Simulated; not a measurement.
# λ, α²F and ρ(T) of AlZn in the L11 ordering, part 2 of 4

How good a conductor is AlZn in the L11 ordering when only phonons scatter, and how much computing does the answer need?

DFT LDA, scalar-relativistic, plane waves, PAW.

So far. Step 2 (Relaxation): The largest force is now zero by symmetry and the largest stress component 0.046 GPa. Step 3 (Relaxing tightly for phonons): The largest force is now zero by symmetry and the largest stress component 0.0015 GPa, small enough for phonons. The relaxed cell has a = 2.736, c = 13.656 Å (conventional setting).

The structure was built from a prototype and need not be the compound's stable phase.

**4. Phonons: q 2×2×2, k 8×8×8**

Couplings are defined for a stable lattice alone, so phonons come first.

Input file input.yaml:

```yaml
crystal:
  lattice:
    - [3.9177656045, 1.983182669, 1.983182669]
    - [1.983182669, 3.9177656045, 1.983182669]
    - [1.983182669, 1.983182669, 3.9177656045]
  atoms:
    - { symbol: Al, position: [0.0, 0.0, 0.0] }
    - { symbol: Zn, position: [0.5, 0.5, 0.5] }
kpoints:
  mp_grid: { grid: [8, 8, 8] }
hamiltonian:
  xc: lda
scf:
  occupations: { method: methfessel_paxton, width: 0.2 }
output:
  eigenvalues: true
phonons:
  method: dfpt
  qmesh: [2, 2, 2]
  temperatures: { t_max: 1000, t_step: 50 }
  qpath:
    path:
      - [[0.0, 0.0, 0.0], [0.5, 0.5, 0.5], [0.81326341, 0.18673659, 0.5]]
      - [[0.5, -0.18673659, 0.18673659], [0.5, 0.0, 0.0], [0.0, 0.0, 0.0], [0.3433683, -0.3433683, 0.0]]
      - [[0.6566317, 0.0, 0.3433683], [0.5, 0.0, 0.5], [0.0, 0.0, 0.0]]
    npoints: 10
```

Started as:

```console
$ dft run input.yaml --threads 4 --pin off --max-ram 8192MiB --backend cpu --events-out ev --progress --plain --runs-dir out
```

Numbers of over 12 decimals in the logs are rounded to 6 here.

The program printed:

```text
[...]
Crystal: 2 atoms, lattice volume = 29.507 Å³
Basis set: ecut = 420 eV, 561 PW (Γ), exchange–correlation on 72×72×72 points (8 copies of the dense FFT grid, shifted against one another)
Bands: 12, of which v1, the nominal top of the filled ones, is band 8 counted from 1 (7 counted from 0)
Symmetry: 12 space group operations
k-points: 65 of 512
[...]
SCF iter   1: F=—  HF=-3759.059332 eV  |F-HF|=—  |Δ(HF+E_count)|=         —  Δρ=4.93e-3  dr2=1.58e-2  ethr=1.77e-3  ⟨swp⟩=5.0  Hψ=4327  notcnv=0
[...]
SCF iter   9: F=-3759.054235 eV  HF=-3759.054235 eV  |F-HF|=9.09e-13  |Δ(HF+E_count)|=  1.82e-12  S|Δr|=    0.00e0  Δρ=1.21e-8  dr2=2.50e-14  ethr=1.00e-12  ⟨swp⟩=6.1  Hψ=3299  notcnv=0
SCF 1 converged in 9 iterations: F = -3759.054235 eV  dr2 = 2.50e-14
[...]
phonons: the bands overlap, so this run is a metal and interpolates without the dipole-dipole term. If the crystal is really an insulator or semiconductor, its LO-TO splitting is missing
NSCF: frozen V_eff on 65 k-points
[...]
DFPT response loops at q = (0, 0, 0) (fractional): preconditioner auto → Kerker (q_TF=auto, 2.437 Å⁻¹) (partly filled bands, converged f_vac=0.000); β = 1.00, the filter's whole step (`scf.mixing.beta` (0.50) is not read by the response loops under this deck's `scf.mixing.preconditioner`; to damp them name `kerker` or `kerker_dos`, under which they read `scf.mixing.beta`, and type it under 1.00, their step now; both keys bind the ground state too); Broyden in place of MSR1
[...]
SCF converged after 9 iterations
Stability not checked: this state was not tested for a lower state beside it, because cold or Methfessel-Paxton smearing, or corrected tetrahedra, fill the levels in a way that the test cannot read (fill_not_monotonic; see scf.lower_state_search)
Free energy (F): -3759.054235 eV
[...]
Internal energy: -3759.050426 eV  (E = F + TS)
E sigma→0 (E₀):  -3759.053283 eV
Entropy (-TS):   -0.003809 eV (-1.904 meV/atom)
Fermi energy:    10.274271 eV
[...]
--- Band table (eV; the first three rows and the last of 65) ---
  k-point 0: bands = [... 4 lower, 2.6904, 2.6904, 5.8648, 6.8286, 23.4410, 23.4410, 23.7701, 23.7701]
  k-point 1: bands = [... 4 lower, 2.5311, 2.6724, 6.0876, 7.4731, 18.9806, 21.3945, 22.3460, 22.9972]
  k-point 2: bands = [... 4 lower, 2.6231, 2.6494, 6.8522, 9.1532, 14.1632, 17.8544, 19.8592, 21.1546]
  k-point 64: bands = [... 4 lower, 2.3239, 2.6936, 2.6936, 14.3803, 15.7241, 22.7249, 22.7249, 24.0851]
--- Phonons (Γ-DFPT): 2 representative perturbations + reference (Σ response iterations 7) ---
  ASR residual: 5.142e-6 → 0.000e0 eV/Å²; symmetrization residual: 1.759e-6 eV/Å²
  ASR residual per site (eV/Å²): 4.24e-6 5.14e-6
  Γ frequencies (cm⁻¹): 0.00 0.00 0.00 110.01 110.01 259.41
--- Phonons (arbitrary-q DFPT): 4 irreducible q on the 2×2×2 mesh ---
  q = [0.0000, 0.0000, 0.0000] (star 1, of the zone-centre solve; hermiticity 1.64e-6, symmetrization 4.27e-13): -0.00 -0.00 0.00 110.01 110.01 259.41
  q = [0.0000, 0.0000, -0.5000] (star 3, 4 solved perturbations in 820 linear systems a pass and spin channel, the states on 260 of 512 k-point pairs; hermiticity 3.96e-8, symmetrization 1.98e-13): 87.24 122.77 155.75 156.24 181.27 364.82
[...]
q = [-0.5000, -0.5000, -0.5000] (star 1, 2 solved perturbations on 150 of 512 k-point pairs; hermiticity 2.40e-13, symmetrization 1.06e-12): 68.63 68.63 92.78 92.78 103.78 217.93
  sum rule: each row above includes the acoustic sum rule's correction from the zone centre's row sums; it moved no ω² by more than (0.25 cm⁻¹)²
  mesh force constants: q→R imaginary residual 1.47e-17; ASR residual 5.142e-6 → 0.000e0 eV/Å²; symmetrization residual 1.998e-15 eV/Å²
  interpolated dispersion: 73 rows × 6 modes
  density of states and harmonic sums: on the 26×26×26 q-mesh, interpolated from the force constants of a 2×2×2 supercell (no non-analytic term)
  largest difference from the sums on the solved wave vectors: F 6.22e-2 eV, S 9.45e-5 and C_V 3.23e-5 eV/K
  zero-point energy: 0.060755 eV/cell   skipped modes (ω ≤ 0): 3   left out of the sums: 2.84e-5 of the cell's modes: C_V's classical limit lies that fraction below 3 k_B per atom; for a crystal, a wire or a layer, F and S can be off by more, and a phonons.interpolated_qmesh denser along its periods is the remedy for the sampling
```

It took 37 s on 4 threads of Arm Neoverse V1, shared host; peak memory 0.62 GiB.

This step gave:

| Quantity | Value |
| --- | --- |
| zero point energy | 0.06076 eV/cell |
| share of imaginary modes in the plain interpolation between solved wavevectors | 0 |
| highest frequency, solved or plainly interpolated | 364.8 cm⁻¹ |
| Debye temperature (second moment) | 340 K |

Solved on the 2×2×2 mesh alone; all other wavevectors are interpolated. Phonon branches along the path, in cm⁻¹:

```tsv
point	branch 1	branch 2	branch 3	branch 4	branch 5	branch 6
Γ	0	0	0	110	110	259
halfway	43	43	66	104	104	242
T	69	69	93	93	104	218
halfway	83	100	103	170	203	275
H2	103	109	126	182	292	317
jump to H0	103	109	126	182	292	317
halfway	94	116	147	164	242	345
L	87	123	156	156	181	365
halfway	66	72	117	145	221	266
Γ	0	0	0	110	110	259
halfway	60	92	126	177	214	287
S0	102	110	128	180	298	312
jump to S2	102	110	128	180	298	312
halfway	94	101	119	197	230	351
F	84	90	124	189	204	365
halfway	60	67	119	152	221	266
Γ	0	0	0	110	110	259
```

The phonon branches as a text plot (rows in cm⁻¹; labels by their first letter):

```
    357 |                  ****                     *****
    342 |                 *    *                   *     *
    327 |           ***  *      *             *** *       *
    312 |              **                    *   *
    296 |          *   *         *               *         *
    281 |         *      *                  *     *
    266 |*            *   *       *    *       **  *        *
    251 | *          *              *** ** *                  ***
    236 |  **    *                 *      *   *     *        *
    220 |    ***    *      *      **       ***              **
    205 |       ****             *        *          *******
    190 |          ****     **  *   *        *    *** ***     *
    175 |         *    ***    **            * ****       **
    160 |      *          ***** **       * *               *
    144 |        *       ***   ** *  *        ***           ** *
    129 |       *      **    *   * **   * * **   **  *******  *
    114 |**   **   ********** *   *  ***** *  *******       *  **
     99 |  *****************   **  *      * **   ****        *
     84 |   *  *****        ******  *      *  ***    ******   *
     68 |  * ****                 ** *   **  *             **  *
     53 |   *                      **      **               ***
     38 | **                        *** ***                   ***
     23 | *                          ** **                     **
      8 |*                            ***                       *
         Γ   T        H|H    L         Γ         S|S   F        Γ
```

Lowest modes at the softest wavevector of the mesh. The modes at q = (0.500, 0.500, 0.500) (shares of kinetic energy by element, %):

```tsv
mode	frequency (cm⁻¹)	Al %	Zn %
1	68.6	0	100
2	68.6	0	100
3	92.8	100	0
4	92.8	100	0
5	103.8	0	100
6	217.9	100	0
```

Displacements in mode 1 (68.6 cm⁻¹), the largest set to 1, in the home cell (x, y, z of the real part, then of the imaginary part):
```
Al1  0.00  0.00  0.00  0.00  0.00  0.00
Zn2  0.97 -1.00  0.03 -0.09 -0.08  0.18
```

Displacements in mode 5 (103.8 cm⁻¹), the largest set to 1, in the home cell:
```
Al1 0.00 0.00 0.00
Zn2 1.00 1.00 1.00
```

Among the solved wavevectors the lowest mode, translations apart, is 68.6 cm⁻¹, so these are real on this k mesh.

[end of part 2 of 4]

[Logs are printed without paths, hosts, clocks, repeated set-up lines and the standing remarks that a program may print on its own settings, such as how far it seeks lower states.]

[Hosts, paths, dates, database ids (printed as entryN), source tags and the programs' standing remarks are cut or masked in the printed files.]
